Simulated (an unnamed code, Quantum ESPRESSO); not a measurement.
# STM maps of BP(110), 5 layers, part 2 of 5

What would a tunnelling microscope show on BP(110), 5 layers at either bias?

Quantum ESPRESSO 7.5; plane-wave DFT, PBE, GBRV ultrasoft pseudopotentials; geometry and cross-check by the unnamed code with PAW datasets.

So far. Step 2 (Geometry from the unnamed code): The relaxation lowers the energy by 155 meV an atom. Held were the atoms numbered 5 and 6; the forces quoted are those on the free ones.

## Step 3: Self-consistent run

Both faces are alike, so no dipole correction is needed.

Level of this step: plane-wave DFT, PBE, GBRV ultrasoft pseudopotentials (Quantum ESPRESSO 7.5).

Contents of scf.in:

```
&control
  prefix = 'scf'
  outdir = './out'
  pseudo_dir = './pseudo'
  calculation = 'scf'
  tprnfor = .true.
/
&system
  ibrav = 0
  nat = 10
  ntyp = 2
  ecutwfc = 40
  ecutrho = 200
  occupations = 'smearing'
  smearing = 'gaussian'
  degauss = 0.01
/
&electrons
  conv_thr = 1e-07
  mixing_beta = 0.4
  electron_maxstep = 120
  mixing_mode = 'local-TF'
/
ATOMIC_SPECIES
  B   10.8100  b_pbe_v1.4.uspp.F.UPF
  P   30.9738  p_pbe_v1.5.uspp.F.UPF
CELL_PARAMETERS angstrom
  4.55000000000000 0.00000000000000 0.00000000000000
  0.00000000000000 3.21733585440000 0.00000000000000
  0.00000000000000 0.00000000000000 22.43467170880000
ATOMIC_POSITIONS crystal
  B   0.056176609472 -0.000000000000 0.372073956322
  P   0.262756567211 0.500000000000 0.350299693112
  B   0.498512797503 0.500000000000 0.427679555851
  P   0.742513804231 0.000000000000 0.427923903938
  B   0.000000000000 0.000000000000 0.500000000000
  P   0.250000000000 0.500000000000 0.500000000000
  B   0.498512797503 0.500000000000 0.572320444149
  P   0.742513804231 0.000000000000 0.572076096062
  B   0.056176609472 -0.000000000000 0.627926043678
  P   0.262756567211 0.500000000000 0.649700306888
K_POINTS automatic
  4 6 1 0 0 0
```

Launch:

```bash
OMP_NUM_THREADS=1 mpirun -n 2 pw.x -nk 2 -in scf.in > scf.out
```

Output:

```text
Program PWSCF v.7.5 starts
[citation notice left out]

     Parallel version (MPI & OpenMP), running on       2 processor cores
     Number of MPI processes:                 2
     Threads/MPI process:                     1

     MPI processes distributed on     1 nodes
[...]
Current dimensions of program PWSCF are:
     Max number of different atomic species (ntypx) = 10
     Max number of k-points (npk) =  40000
     Max angular momentum in pseudopotentials (lmaxx) =  4
     Message from routine setup:
     using ibrav=0 with symmetry is DISCOURAGED, use correct ibrav instead

     K-points division:     npool     =       2
     Subspace diagonalization in iterative solution of the eigenvalue problem:
     a serial algorithm will be used

     G-vector sticks info
     --------------------
     sticks:   dense  smooth     PW     G-vecs:    dense   smooth      PW
     Sum         837     671    203               105983    75753   12679

     Using Slab Decomposition

     bravais-lattice index     =            0
     lattice parameter (alat)  =       8.5983  a.u.
     unit-cell volume          =    2216.2774 (a.u.)^3
     number of atoms/cell      =           10
     number of atomic types    =            2
     number of electrons       =        40.00
     number of Kohn-Sham states=           24
     kinetic-energy cutoff     =      40.0000  Ry
     charge density cutoff     =     200.0000  Ry
     scf convergence threshold =      1.0E-07
     mixing beta               =       0.4000
     number of iterations used =            8  local-TF  mixing
     Exchange-correlation=  SLA  PW   PBX  PBC
                           (   1   4   3   4   0   0   0)

     celldm(1)=   8.598254  celldm(2)=   0.000000  celldm(3)=   0.000000
     celldm(4)=   0.000000  celldm(5)=   0.000000  celldm(6)=   0.000000

     crystal axes: (cart. coord. in units of alat)
               a(1) = (   1.000000   0.000000   0.000000 )
               a(2) = (   0.000000   0.707107   0.000000 )
               a(3) = (   0.000000   0.000000   4.930697 )

     reciprocal axes: (cart. coord. in units 2 pi/alat)
               b(1) = (  1.000000  0.000000  0.000000 )
               b(2) = (  0.000000  1.414214  0.000000 )
               b(3) = (  0.000000  0.000000  0.202811 )

     PseudoPot. # 1 for B  read from file:
     ./pseudo/b_pbe_v1.4.uspp.F.UPF
     Pseudo is Ultrasoft + core correction, Zval =  3.0
     Generated by new atomic code, or converted to UPF format
     Using radial grid of  781 points,  4 beta functions with:
                l(1) =   0
                l(2) =   0
                l(3) =   1
                l(4) =   1
     Q(r) pseudized with  8 coefficients,  rinner =    1.100   1.100   1.100

     PseudoPot. # 2 for P  read from file:
     ./pseudo/p_pbe_v1.5.uspp.F.UPF
     Pseudo is Ultrasoft + core correction, Zval =  5.0
     Generated by new atomic code, or converted to UPF format
     Using radial grid of  903 points,  6 beta functions with:
                l(1) =   0
                l(2) =   0
                l(3) =   1
                l(4) =   1
                l(5) =   2
                l(6) =   2
     Q(r) pseudized with  8 coefficients,  rinner =    1.300   1.300   1.300
                                                       1.300   1.300

     atomic species   valence    mass     pseudopotential
     B                 3.00    10.81000     B ( 1.00)
     P                 5.00    30.97380     P ( 1.00)

      4 Sym. Ops. (no inversion) found

   Cartesian axes

     site n.     atom                  positions (alat units)
         1        B      tau(   1) = (   0.0561766   0.0000000   1.8345840  )
         2        P      tau(   2) = (   0.2627566   0.3535534   1.7272217  )
         3        B      tau(   3) = (   0.4985128   0.3535534   2.1087583  )
         4        P      tau(   4) = (   0.7425138   0.0000000   2.1099631  )
         5        B      tau(   5) = (   0.0000000   0.0000000   2.4653485  )
         6        P      tau(   6) = (   0.2500000   0.3535534   2.4653485  )
         7        B      tau(   7) = (   0.4985128   0.3535534   2.8219387  )
         8        P      tau(   8) = (   0.7425138   0.0000000   2.8207339  )
         9        B      tau(   9) = (   0.0561766   0.0000000   3.0961131  )
        10        P      tau(  10) = (   0.2627566   0.3535534   3.2034754  )

     number of k points=    12  Gaussian smearing, width (Ry)=  0.0100
                       cart. coord. in units 2pi/alat
        k(    1) = (   0.0000000   0.0000000   0.0000000), wk =   0.0833333
        k(    2) = (   0.0000000   0.2357023   0.0000000), wk =   0.1666667
        k(    3) = (   0.0000000   0.4714045   0.0000000), wk =   0.1666667
        k(    4) = (   0.0000000  -0.7071068   0.0000000), wk =   0.0833333
        k(    5) = (   0.2500000   0.0000000   0.0000000), wk =   0.1666667
        k(    6) = (   0.2500000   0.2357023   0.0000000), wk =   0.3333333
        k(    7) = (   0.2500000   0.4714045   0.0000000), wk =   0.3333333
        k(    8) = (   0.2500000  -0.7071068   0.0000000), wk =   0.1666667
        k(    9) = (  -0.5000000   0.0000000   0.0000000), wk =   0.0833333
        k(   10) = (  -0.5000000   0.2357023   0.0000000), wk =   0.1666667
        k(   11) = (  -0.5000000   0.4714045   0.0000000), wk =   0.1666667
        k(   12) = (  -0.5000000  -0.7071068   0.0000000), wk =   0.0833333

     Dense  grid:   105983 G-vectors     FFT dimensions: (  40,  27, 192)

     Smooth grid:    75753 G-vectors     FFT dimensions: (  36,  25, 180)

     Initial potential from superposition of free atoms

     starting charge      39.9978, renormalised to      40.0000

     negative rho (up, down):  1.062E-04 0.000E+00
     Starting wfcs are   40 randomized atomic wfcs

     Self-consistent Calculation

     iteration #  1     ecut=    40.00 Ry     beta= 0.40
     Davidson diagonalization with overlap
     ethr =  1.00E-02,  avg # of iterations =  3.0

     negative rho (up, down):  6.154E-08 0.000E+00

     total energy              =    -109.67617565 Ry
     estimated scf accuracy    <       0.61327057 Ry

     iteration #  2     ecut=    40.00 Ry     beta= 0.40
[...]
total energy              =    -109.54614829 Ry
     estimated scf accuracy    <       0.32649356 Ry

     iteration #  3     ecut=    40.00 Ry     beta= 0.40
[...]
total energy              =    -109.60396292 Ry
     estimated scf accuracy    <       0.03448595 Ry

     iteration #  4     ecut=    40.00 Ry     beta= 0.40
[...]
total energy              =    -109.60351777 Ry
     estimated scf accuracy    <       0.01841959 Ry

     iteration #  5     ecut=    40.00 Ry     beta= 0.40
[...]
total energy              =    -109.60246854 Ry
     estimated scf accuracy    <       0.03394557 Ry

     iteration #  6     ecut=    40.00 Ry     beta= 0.40
[...]
total energy              =    -109.60221989 Ry
     estimated scf accuracy    <       0.00895050 Ry

     iteration #  7     ecut=    40.00 Ry     beta= 0.40
[...]
total energy              =    -109.60520421 Ry
     estimated scf accuracy    <       0.03229439 Ry

     iteration #  8     ecut=    40.00 Ry     beta= 0.40
[...]
negative rho (up, down):  1.210E-04 0.000E+00

[...]
total energy              =    -109.59713858 Ry
     estimated scf accuracy    <       0.01286881 Ry

     iteration #  9     ecut=    40.00 Ry     beta= 0.40
[...]
negative rho (up, down):  1.432E-03 0.000E+00

[...]
total energy              =    -109.60568577 Ry
     estimated scf accuracy    <       0.02353043 Ry

     iteration # 10     ecut=    40.00 Ry     beta= 0.40
[...]
negative rho (up, down):  1.871E-03 0.000E+00

[...]
total energy              =    -109.59844596 Ry
     estimated scf accuracy    <       0.01241246 Ry

     iteration # 11     ecut=    40.00 Ry     beta= 0.40
[...]
negative rho (up, down):  1.383E-03 0.000E+00

[...]
total energy              =    -109.60329410 Ry
     estimated scf accuracy    <       0.00230767 Ry

     iteration # 12     ecut=    40.00 Ry     beta= 0.40
[...]
negative rho (up, down):  3.073E-04 0.000E+00

[...]
total energy              =    -109.60290167 Ry
     estimated scf accuracy    <       0.00183701 Ry

     iteration # 13     ecut=    40.00 Ry     beta= 0.40
[...]
negative rho (up, down):  3.096E-04 0.000E+00

[...]
total energy              =    -109.60263914 Ry
     estimated scf accuracy    <       0.00074827 Ry

     iteration # 14     ecut=    40.00 Ry     beta= 0.40
[...]
negative rho (up, down):  2.282E-04 0.000E+00

[...]
total energy              =    -109.60276899 Ry
     estimated scf accuracy    <       0.00002005 Ry

     iteration # 15     ecut=    40.00 Ry     beta= 0.40
[...]
negative rho (up, down):  2.442E-04 0.000E+00

[...]
total energy              =    -109.60280973 Ry
     estimated scf accuracy    <       0.00000967 Ry

     iteration # 16     ecut=    40.00 Ry     beta= 0.40
[...]
negative rho (up, down):  2.591E-04 0.000E+00

[...]
total energy              =    -109.60280720 Ry
     estimated scf accuracy    <       0.00000494 Ry

     iteration # 17     ecut=    40.00 Ry     beta= 0.40
[...]
negative rho (up, down):  2.661E-04 0.000E+00

[...]
total energy              =    -109.60280874 Ry
     estimated scf accuracy    <       0.00000130 Ry

     iteration # 18     ecut=    40.00 Ry     beta= 0.40
[...]
negative rho (up, down):  2.701E-04 0.000E+00

[...]
End of self-consistent calculation

          k = 0.0000 0.0000 0.0000 (  9433 PWs)   bands (ev):

   -15.2420 -14.0367 -12.2854 -10.9727 -10.6958  -8.5258  -7.5116  -6.0400
    -5.8375  -4.9779  -4.1318  -3.9640  -3.3431  -3.3415  -2.8495  -2.0732
    -1.0665  -1.0377  -0.5388  -0.4878   1.3048   1.7550   2.2240   2.7158

          k = 0.0000 0.2357 0.0000 (  9480 PWs)   bands (ev):

   -14.9138 -13.7166 -11.9747 -10.7166 -10.5634  -8.3784  -7.4841  -5.9782
    -5.5830  -5.5196  -4.8228  -4.6805  -3.7327  -3.4538  -3.0878  -3.0564
    -2.3040  -2.1506  -1.1283  -1.0559   1.2274   2.3426   2.8045   3.1091

          k = 0.0000 0.4714 0.0000 (  9490 PWs)   bands (ev):

   -13.9538 -12.7911 -11.1728 -10.8220 -10.3081  -8.0414  -7.9694  -6.9249
    -6.3129  -5.6322  -5.2838  -4.6559  -4.6336  -4.6199  -4.0723  -3.2363
    -3.1901  -2.6628  -1.9152  -1.3467   0.6085   1.2497   2.2729   2.2990

          k = 0.0000-0.7071 0.0000 (  9460 PWs)   bands (ev):

   -12.6125 -12.3090 -11.6863 -10.9837 -10.2208  -8.1705  -7.4571  -7.1323
    -6.7844  -6.7326  -5.6214  -5.2253  -4.9413  -4.2429  -4.0757  -3.3027
    -3.1424  -3.0960  -1.6995  -1.1453   0.0864   0.1650   1.5822   2.6356

          k = 0.2500 0.0000 0.0000 (  9431 PWs)   bands (ev):

   -14.8770 -13.7121 -12.2221 -12.0307 -11.5590  -7.9561  -7.5717  -6.6345
    -4.9379  -4.2587  -4.2543  -3.7976  -3.0729  -2.6295  -2.4362  -2.0161
    -1.4773  -1.4478  -1.1925  -0.5634   1.0253   1.7863   2.0785   3.0103

          k = 0.2500 0.2357 0.0000 (  9447 PWs)   bands (ev):

   -14.5539 -13.3969 -11.9545 -11.7394 -11.2853  -7.7498  -7.4591  -6.7707
    -5.1302  -5.0663  -4.6566  -4.0209  -3.7160  -3.6439  -3.2740  -3.0235
    -2.4553  -2.1816  -1.0326  -0.7959   1.2073   1.8501   3.3731   3.5418

[...]
the Fermi energy is    -0.1980 ev

!    total energy              =    -109.60280889 Ry
     estimated scf accuracy    <       0.00000004 Ry
     smearing contrib. (-TS)   =      -0.00000650 Ry
     internal energy E=F+TS    =    -109.60280240 Ry

     The total energy is F=E-TS. E is the sum of the following terms:
     one-electron contribution =   -1096.41177822 Ry
     hartree contribution      =     557.77375912 Ry
     xc contribution           =     -44.47393328 Ry
     ewald contribution        =     473.50914998 Ry

     convergence has been achieved in  18 iterations

     negative rho (up, down):  2.701E-04 0.000E+00

     Forces acting on atoms (cartesian axes, Ry/au):

     atom    1 type  1   force =    -0.00021818    0.00000000    0.00008081
     atom    2 type  2   force =    -0.00036555    0.00000000    0.00027896
     atom    3 type  1   force =     0.00029797   -0.00000000   -0.00033249
     atom    4 type  2   force =     0.00004209    0.00000000    0.00013744
     atom    5 type  1   force =     0.00221401    0.00000000    0.00000000
     atom    6 type  2   force =    -0.00172668    0.00000000    0.00000000
     atom    7 type  1   force =     0.00029797    0.00000000    0.00033249
     atom    8 type  2   force =     0.00004209    0.00000000   -0.00013744
     atom    9 type  1   force =    -0.00021818    0.00000000   -0.00008081
     atom   10 type  2   force =    -0.00036555    0.00000000   -0.00027896

     Total force =     0.002976     Total SCF correction =     0.000345
     SCF correction compared to forces is large: reduce conv_thr to get better values

[...]
=------------------------------------------------------------------------------=
   JOB DONE.
=------------------------------------------------------------------------------=
```

Read from the output:

```
free energy  : -1491.2222 eV
Fermi energy : -0.198 eV
```

## Step 4: Electrostatic potential

The electrostatic potential (plot_num = 11) is written and averaged over planes.

Contents of pot.in:

```
&inputpp
  prefix = 'scf'
  outdir = './out'
  filplot = 'pot.dat'
  plot_num = 11
/
```

Launch:

```bash
OMP_NUM_THREADS=1 mpirun -n 2 pp.x -in pot.in > pot.out
```

Output:

```text
[banner, memory and clock lines left out]
Program POST-PROC v.7.5 starts

          URL

     ./out/scf.save/

     IMPORTANT: XC functional enforced from input :
     Exchange-correlation= PBE
                           (   1   4   3   4   0   0   0)
     Any further DFT definition will be discarded
     Please, verify this is what you really want

     negative rho (up, down):  2.701E-04 0.000E+00

     Calling punch_plot, plot_num =  11
     Writing data to file  pot.dat
     Message from routine chdens:
     namelist plot not found or invalid, exiting
```

Read from the output:

- slope of the potential above: 5.18e-5 eV/Å
- upper vacuum line continued to the top atoms, over the Fermi level: 5.398 eV
- slope of the potential below: -3.50e-5 eV/Å
- lower vacuum line continued to the bottom atoms, over the Fermi level: 5.398 eV
- vacuum level at the upper face over a Fermi level inside the gap: 5.398 eV
- vacuum level at the lower face over a Fermi level inside the gap: 5.398 eV

The potential energy, planar mean oscillates, so the rows of the table below give means over windows of 1.52 Å about each position, cut where the curve ends. Its maxima inside the range that stand out by 2 % of the span (Å: eV): 8.9: -3.67, 10.4: -2.58, 12.0: -2.58, 13.6: -3.67. Its minima: 8.1: -9.82, 9.6: -12.7, 11.2: -12.7, 12.9: -12.7, 14.4: -9.82.

Electrostatic potential energy of an electron; zero at the Fermi level, which the smearing puts inside the gap. The potential energy, planar mean by z; means over each step:

| z (Å) | potential energy, planar mean (eV) |
| --- | --- |
| 0.76 | 5.40 |
| 2.28 | 5.40 |
| 3.80 | 5.40 |
| 5.32 | 5.35 |
| 6.84 | 2.25 |
| 8.36 | -6.81 |
| 9.88 | -7.71 |
| 11.40 | -7.76 |
| 12.92 | -8.03 |
| 14.44 | -6.40 |
| 15.96 | 4.17 |
| 17.48 | 5.38 |
| 19.00 | 5.40 |
| 20.52 | 5.40 |
| 22.04 | 5.40 |

The vacuum is flat to 0.1 meV/Å, so its level is well defined. Inside the slab the curve depends on the local part of the pseudopotentials; only the vacuum level has a meaning of its own.

[end of part 2 of 5]

[Logs are printed without paths, hosts, clocks, repeated set-up lines and the standing remarks that a program may print on its own settings, such as how far it seeks lower states.]

[Hosts, paths, dates, database ids (printed as entryN), source tags and the programs' standing remarks are cut or masked in the printed files.]

[Maps of the electrostatic potential energy from the unnamed code leave out the sawtooth potential of an applied field or a dipole correction, so their vacuum need not be flat; planar profiles and work functions include it.]
